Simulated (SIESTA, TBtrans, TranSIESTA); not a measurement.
# 11 atomic layers of Ge(001), Ge-terminated, between Au(100) leads (relaxed at zero bias, lead layers held): electron transport, part 2 of 2

Which level of theory is enough for the transmission of 11 atomic layers of Ge(001), Ge-terminated, between Au(100) leads (relaxed at zero bias, lead layers held)? The current runs along the third cell vector; the first and last atoms are layers of the leads.

SIESTA 5.4.2, TranSIESTA 5.4.2 and TBtrans 5.4.2; PBE, numerical atomic orbitals (DZP), PseudoDojo norm-conserving files converted to PSML; other levels are named step by step (the session's first sound run).

So far, transmission at the Fermi level: step 5 (T(E) at 0 V) 0.195. Also open channels of the lead: step 5 1.92.

## (7) Transmission at zero bias, case periodic cell

This step: PBE, numerical atomic orbitals (DZP), PseudoDojo norm-conserving files converted to PSML; Hamiltonian of the periodic cell between leads' self-energies (TBtrans 5.4.2).

Contents of TBT.fdf:

```
TS.Voltage 0 eV
TBT.HS DEV.TSHS
%block TBT.k
  12 0 0 0.0
  0 12 0 0.0
  0 0 1 0.0
%endblock TBT.k
%block TBT.Contour.line
  from -0.62 eV to 0.62 eV
  delta 0.04 eV
  method mid-rule
%endblock TBT.Contour.line
TBT.T.Bulk true
TBT.DOS.Gf true
TBT.T.Eig 0
TBT.Elecs.Eta 0.0001 eV
%include DEV.fdf
```

On the command line:

```
$ OMP_NUM_THREADS=1 mpirun -n 4 tbtrans TBT.fdf > periodic.tbt0.out
```

It took 4.1 min on 4 MPI ranks of Arm Neoverse V1, shared host; peak memory 0.23 GiB.

One spin. The transmission by energy, zero at the Fermi level:

energy (eV), transmission and a bar from the least value:
```
   -0.600      0.166 #########
   -0.560      0.151 ######
   -0.520      0.135 ##
   -0.480      0.127 #
   -0.440      0.128 #
   -0.400      0.125 
   -0.360      0.127 
   -0.320      0.136 ###
   -0.280      0.148 #####
   -0.240      0.158 #######
   -0.200      0.165 #########
   -0.160      0.171 ##########
   -0.120      0.173 ###########
   -0.080      0.177 ###########
   -0.040      0.183 #############
    0.000      0.193 ###############
    0.040      0.214 ####################
    0.080      0.223 ######################
    0.120      0.223 ######################
    0.160      0.221 #####################
    0.200      0.219 #####################
    0.240      0.215 ####################
    0.280      0.222 #####################
    0.320      0.223 ######################
    0.360      0.225 ######################
    0.400      0.228 #######################
    0.440      0.232 ########################
    0.480      0.237 #########################
    0.520      0.243 ##########################
    0.560      0.261 ##############################
    0.600      0.256 #############################
```

The conductance is 0.197 G0, 1.3 % under that of the case PBE, DZP. Per area that is a resistance of 0.0114 Ω µm², or 10.2 fΩ m² once the contact resistance of the lead's 1.916 channels (thermal mean) is taken off.

## (8) Self-consistent junction, 0 V, case basis SZP, periodic cell

This step: PBE, numerical atomic orbitals (SZP), PseudoDojo norm-conserving files converted to PSML; periodic run of the junction (SIESTA 5.4.2).

Changed here: basis SZP, periodic cell. A smaller basis is cheaper as a rule and a larger one more complete; the conductance shows what that is worth. The electrode was run again at this level first.

Contents of DEV.fdf:

```
SystemLabel DEV
NumberOfAtoms 37
NumberOfSpecies 2
%block ChemicalSpeciesLabel
  1 79 Au
  2 32 Ge
%endblock ChemicalSpeciesLabel
LatticeConstant 1.0 Ang
%block LatticeVectors
  4.170000 0.000000 0.000000
  0.000000 4.170000 0.000000
  0.000000 0.000000 42.349891
%endblock LatticeVectors
AtomicCoordinatesFormat Ang
%block AtomicCoordinatesAndAtomicSpecies
  0.000000 0.000000 1.042500 1
  2.085000 2.085000 1.042500 1
  2.085000 0.000000 3.127500 1
  0.000000 2.085000 3.127500 1
  0.000000 0.000000 5.212500 1
  2.085000 2.085000 5.212500 1
  2.085000 0.000000 7.297500 1
  0.000000 2.085000 7.297500 1
  -0.000000 -0.000000 9.329517 1
  2.085000 2.085000 9.309681 1
  2.085000 -0.000000 11.250768 1
  0.000000 2.085000 11.518470 1
  -0.000000 0.000000 13.047672 2
  2.085000 -0.000000 14.511530 2
  2.085000 2.085000 15.929370 2
  0.000000 2.085000 17.332661 2
  -0.000000 0.000000 18.732707 2
  2.085000 -0.000000 20.132343 2
  2.085000 2.085000 21.532012 2
  0.000000 2.085000 22.932137 2
  0.000000 -0.000000 24.335911 2
  2.085000 -0.000000 25.754211 2
  2.085000 2.085000 27.218171 2
  2.085000 0.000000 29.015575 1
  -0.000000 2.085000 28.749526 1
  -0.000000 -0.000000 30.965356 1
  2.085000 2.085000 30.943736 1
  2.085000 0.000000 32.992094 1
  0.000000 2.085000 32.997615 1
  0.000000 0.000000 35.052391 1
  2.085000 2.085000 35.052391 1
  2.085000 0.000000 37.137391 1
  0.000000 2.085000 37.137391 1
  0.000000 0.000000 39.222391 1
  2.085000 2.085000 39.222391 1
  2.085000 0.000000 41.307391 1
  0.000000 2.085000 41.307391 1
%endblock AtomicCoordinatesAndAtomicSpecies
XC.Functional GGA
XC.Authors PBE
PAO.BasisSize SZP
PAO.EnergyShift 0.01 Ry
PAO.SplitNorm 0.15
Mesh.Cutoff 300 Ry
ElectronicTemperature 300 K
Spin non-polarized
MaxSCFIterations 200
SCF.MustConverge true
SCF.DM.Tolerance 0.0001
SCF.H.Tolerance 0.001 eV
SCF.Mixer.Method Pulay
SCF.Mixer.Weight 0.05
SCF.Mixer.History 10
WriteMullikenPop 1
%block kgrid.MonkhorstPack
  6 0 0 0.0
  0 6 0 0.0
  0 0 2 0.0
%endblock kgrid.MonkhorstPack
%block TS.Elecs
  Left
  Right
%endblock TS.Elecs
%block TS.Elec.Left
  HS ELEC.TSHS
  DM-init bulk
  chemical-potential Left
  semi-inf-direction -A3
  electrode-position 1
  bulk true
  Eta 0.0001 eV
  Out-of-core true
  tbt.Out-of-core false
%endblock TS.Elec.Left
%block TS.Elec.Right
  HS ELEC.TSHS
  DM-init bulk
  chemical-potential Right
  semi-inf-direction +A3
  electrode-position end -1
  bulk true
  Eta 0.0001 eV
  Out-of-core true
  tbt.Out-of-core false
%endblock TS.Elec.Right
%block TS.ChemPots
  Left
  Right
%endblock TS.ChemPots
%block TS.ChemPot.Left
  mu V/2
  contour.eq
    begin
      C-Left
      T-Left
    end
%endblock TS.ChemPot.Left
%block TS.Contour.C-Left
  part circle
  from -130.0 eV + V/2 to -10 kT + V/2
  points 40
  method g-legendre
%endblock TS.Contour.C-Left
%block TS.Contour.T-Left
  part tail
  from prev to inf
  points 10
  method g-fermi
%endblock TS.Contour.T-Left
%block TS.ChemPot.Right
  mu -V/2
  contour.eq
    begin
      C-Right
      T-Right
    end
%endblock TS.ChemPot.Right
%block TS.Contour.C-Right
  part circle
  from -130.0 eV - V/2 to -10 kT - V/2
  points 40
  method g-legendre
%endblock TS.Contour.C-Right
%block TS.Contour.T-Right
  part tail
  from prev to inf
  points 10
  method g-fermi
%endblock TS.Contour.T-Right
TS.Elecs.Neglect.Principal true
TS.Contours.Eq.Pole 2.5 eV
%block TS.Contours.nEq
  neq
%endblock TS.Contours.nEq
%block TS.Contour.nEq.neq
  part line
  from -|V|/2 - 5 kT to |V|/2 + 5 kT
  delta 0.02 eV
  method mid-rule
%endblock TS.Contour.nEq.neq
Diag.ParallelOverK true
SaveElectrostaticPotential true
DM.UseSaveDM true
SolutionMethod diagon
TS.HS.Save true
```

On the command line:

```
$ OMP_NUM_THREADS=1 mpirun -n 4 siesta DEV.fdf > szp.scf0.out
```

It took 3.7 min on 4 MPI ranks; peak memory 1.2 GiB.

Counted from each run's Fermi level, the end layer's on-site energies lie 0.023 eV from those of the bulk electrode, a small step on average. The largest force on an atom between the electrode layers is 0.48 eV/Å.

## (9) Transmission at zero bias, case basis SZP, periodic cell

This step: PBE, numerical atomic orbitals (SZP), PseudoDojo norm-conserving files converted to PSML; Hamiltonian of the periodic cell between leads' self-energies (TBtrans 5.4.2).

TBT.fdf is that of step 7.

On the command line:

```
$ OMP_NUM_THREADS=1 mpirun -n 4 tbtrans TBT.fdf > szp.tbt0.out
```

Elapsed: 84 s, on 4 MPI ranks; peak memory 0.21 GiB.

One spin. Transmission against energy, zero at the Fermi level:

```csv
energy (eV),transmission
-0.600,0.160
-0.560,0.144
-0.480,0.126
-0.440,0.125
-0.360,0.128
-0.320,0.139
-0.240,0.159
-0.200,0.164
-0.160,0.167
-0.080,0.173
-0.040,0.177
0.000,0.191
0.040,0.206
0.080,0.207
0.160,0.205
0.200,0.204
0.240,0.202
0.320,0.211
0.360,0.214
0.440,0.223
0.480,0.227
0.560,0.258
0.600,0.240
```

The conductance is 0.191 G0, 4.2 % under that of the case PBE, DZP. Per area that is a resistance of 0.0118 Ω µm², or 10.6 fΩ m² once the contact resistance of the lead's 1.885 channels (thermal mean) is taken off.

## (10) The junction at zero bias, case functional LDA, periodic cell

This step: LDA, numerical atomic orbitals (DZP), PseudoDojo norm-conserving files converted to PSML; periodic run of the junction (SIESTA 5.4.2).

Changed here: functional LDA, periodic cell. The functional moves the levels of the channel against the Fermi level. The electrode was run again at this level first.

DEV.fdf: that of step 8 with these lines changed.

```diff
@@ -53,5 +53,5 @@
 %endblock AtomicCoordinatesAndAtomicSpecies
-XC.Functional GGA
-XC.Authors PBE
-PAO.BasisSize SZP
+XC.Functional LDA
+XC.Authors PW92
+PAO.BasisSize DZP
 PAO.EnergyShift 0.01 Ry
```

On the command line:

```
$ OMP_NUM_THREADS=1 mpirun -n 4 siesta DEV.fdf > lda.scf0.out
```

The job ended after 8.3 min (4 MPI ranks; peak memory 1.4 GiB).

Counted from each run's Fermi level, the end layer's on-site energies lie 0.020 eV from those of the bulk electrode, a small step on average. The largest force on an atom between the electrode layers is 0.41 eV/Å.

## (11) T(E) at 0 V, case functional LDA, periodic cell

This step: LDA, numerical atomic orbitals (DZP), PseudoDojo norm-conserving files converted to PSML; Hamiltonian of the periodic cell between leads' self-energies (TBtrans 5.4.2).

TBT.fdf is that of step 9.

On the command line:

```
$ OMP_NUM_THREADS=1 mpirun -n 4 tbtrans TBT.fdf > lda.tbt0.out
```

Run time: 4.1 min. Hardware: 4 MPI ranks; peak memory 0.23 GiB.

One spin. The transmission by energy, zero at the Fermi level:

energy (eV), transmission and a bar from the least value:
```
   -0.600      0.184 ########
   -0.560      0.168 ####
   -0.480      0.156 ##
   -0.440      0.152 #
   -0.360      0.147 
   -0.320      0.156 ##
   -0.240      0.178 #######
   -0.200      0.186 ########
   -0.160      0.191 #########
   -0.080      0.201 ###########
   -0.040      0.208 #############
    0.000      0.217 ###############
    0.040      0.239 ###################
    0.080      0.248 #####################
    0.160      0.242 ####################
    0.200      0.239 ###################
    0.240      0.255 #######################
    0.320      0.242 ####################
    0.360      0.244 ####################
    0.440      0.253 ######################
    0.480      0.259 ########################
    0.560      0.290 ##############################
    0.600      0.285 #############################
```

The conductance is 0.221 G0, 11 % over that of the case PBE, DZP. Per area that is a resistance of 0.0102 Ω µm², or 8.98 fΩ m² once the contact resistance of the lead's 1.908 channels (thermal mean) is taken off.

## (12) The junction at zero bias

This step: PBE, numerical atomic orbitals (DZP), PseudoDojo norm-conserving files converted to PSML; periodic run of the junction (SIESTA 5.4.2).

 The transverse mesh named in this case acts in the transmission step alone.

DEV.fdf: that of step 10 with these lines changed.

```diff
@@ -53,4 +53,4 @@
 %endblock AtomicCoordinatesAndAtomicSpecies
-XC.Functional LDA
-XC.Authors PW92
+XC.Functional GGA
+XC.Authors PBE
 PAO.BasisSize DZP
```

On the command line:

```
$ OMP_NUM_THREADS=1 mpirun -n 4 siesta DEV.fdf > dense.scf0.out
```

Elapsed: 9.3 min, on 4 MPI ranks; peak memory 1.4 GiB.

Counted from each run's Fermi level, the end layer's on-site energies lie 0.019 eV from those of the bulk electrode, a small step on average.

## (13) T(E) at 0 V (run 2)

This step: PBE, numerical atomic orbitals (DZP), PseudoDojo norm-conserving files converted to PSML; Hamiltonian of the periodic cell between leads' self-energies (TBtrans 5.4.2).

TBT.fdf: that of step 11 with these lines changed.

```diff
@@ -3,4 +3,4 @@
 %block TBT.k
-  12 0 0 0.0
-  0 12 0 0.0
+  24 0 0 0.0
+  0 24 0 0.0
   0 0 1 0.0
```

On the command line:

```
$ OMP_NUM_THREADS=1 mpirun -n 4 tbtrans TBT.fdf > dense.tbt0.out
```

Run time: 15 min. Hardware: 4 MPI ranks; peak memory 0.23 GiB.

One spin. Transmission against energy, zero at the Fermi level:

```csv
energy (eV),transmission
-0.600,0.181
-0.560,0.159
-0.480,0.127
-0.440,0.127
-0.360,0.140
-0.320,0.150
-0.240,0.168
-0.200,0.175
-0.160,0.181
-0.080,0.186
-0.040,0.186
0.000,0.185
0.040,0.190
0.080,0.197
0.160,0.218
0.200,0.230
0.240,0.240
0.320,0.255
0.360,0.268
0.440,0.274
0.480,0.278
0.520,0.284
0.560,0.283
0.600,0.276
```

The conductance is 0.188 G0, 5.8 % under that of the case PBE, DZP. Per area that is a resistance of 0.0120 Ω µm², or 10.8 fΩ m² once the contact resistance of the lead's 1.891 channels (thermal mean) is taken off.

## (14) Levels compared

This step: transmission of one junction over levels of basis, functional and code, with cost (SIESTA post-processed).

The levels are set side by side. They share one geometry, unless a row names other leads, so they differ by the settings that each row names.

Times from shared hosts. All levels:

```csv
level,program,"T at E_F, sum over listed spins",conductance (G0),r.m.s. of T(E) from the first row,"core-minutes, all zero-bias steps"
"PBE, DZP",TBtrans,0.1948,0.1991,0,63.2
periodic cell,TBtrans,0.1929,0.1966,0.002824,54.9
"basis SZP, periodic cell",TBtrans,0.191,0.1907,0.009806,21.1
"functional LDA, periodic cell",TBtrans,0.2173,0.221,0.02223,50.58
"periodic cell, transverse k mesh 24×24",TBtrans,0.1852,0.1877,0.02297,99.46
```

1e-10 stands for smaller values and for energies where a level's lead has no channel. The transmission by energy, zero at the Fermi level:

```csv
energy (eV),"PBE, DZP",periodic cell,"basis SZP, periodic cell","functional LDA, periodic cell","periodic cell, transverse k mesh …"
-0.600,0.168,0.166,0.160,0.184,0.181
-0.520,0.139,0.135,0.131,0.156,0.137
-0.440,0.130,0.128,0.125,0.152,0.127
-0.360,0.130,0.127,0.128,0.147,0.140
-0.240,0.160,0.158,0.159,0.178,0.168
-0.160,0.175,0.171,0.167,0.191,0.181
-0.080,0.181,0.177,0.173,0.201,0.186
0.000,0.195,0.193,0.191,0.217,0.185
0.080,0.226,0.223,0.207,0.248,0.197
0.160,0.220,0.221,0.205,0.242,0.218
0.240,0.211,0.215,0.202,0.255,0.240
0.360,0.222,0.225,0.214,0.244,0.268
0.440,0.231,0.232,0.223,0.253,0.274
0.520,0.243,0.243,0.234,0.269,0.284
0.600,0.263,0.256,0.240,0.285,0.276
```

## (15) What came out

| Quantity | Value |
| --- | --- |
| conductance, PBE, DZP | 0.199 G₀ |
| conductance, periodic cell | 0.197 G₀ |
| conductance, basis SZP, periodic cell | 0.191 G₀ |
| conductance, functional LDA, periodic cell | 0.221 G₀ |
| conductance, periodic cell, transverse k mesh 24×24 | 0.188 G₀ |
| largest force component left on a free atom in the relaxation shown, at its settings | 0.0747 eV/Å |

The conductance is 0.199 G0 by PBE, DZP and spans 0.188 (periodic cell, transverse k mesh 24×24) to 0.221 G0 (functional LDA, periodic cell) over the 5 levels of the ladder counted here; side tests aren't counted. So the choice matters moderately. In the case PBE, DZP the junction passes 10 % of what the lead's channels allow. Among rungs that give a conductance the cost spans 21 to 99 core-minutes on shared hosts, where costs within about 30 % count as alike and the number of cycles enters too; among the ladder's rungs the cheapest within 10 % of the conductance by PBE, DZP is basis SZP, periodic cell, a match at the Fermi level that need not hold over the whole curve. T(E) is not on one transverse mesh throughout (12×12 and 24×24), so differences between cases hold the meshes' errors too. TranSIESTA warns that the electrodes have fewer than the 20 k-points along the current that it recommends. The first level has open boundaries; rungs on a periodic cell are best compared with each other, since against an open run the change of boundary enters too. The barrier is strained to the lead's lattice, with one termination and registry; semilocal functionals give it too small a gap. Spin-orbit coupling is left out. Of the session's 17 records, 4 are not shown: repeated electrode runs and relaxations, cycles of the same form as earlier ones, some side tests of settings, or summaries that rest on unsound runs.

[Logs are printed without paths, hosts, clocks, repeated set-up lines and the standing remarks that a program may print on its own settings, such as how far it seeks lower states.]

[Hosts, paths, dates, database ids (printed as entryN), source tags and the programs' standing remarks are cut or masked in the printed files.]
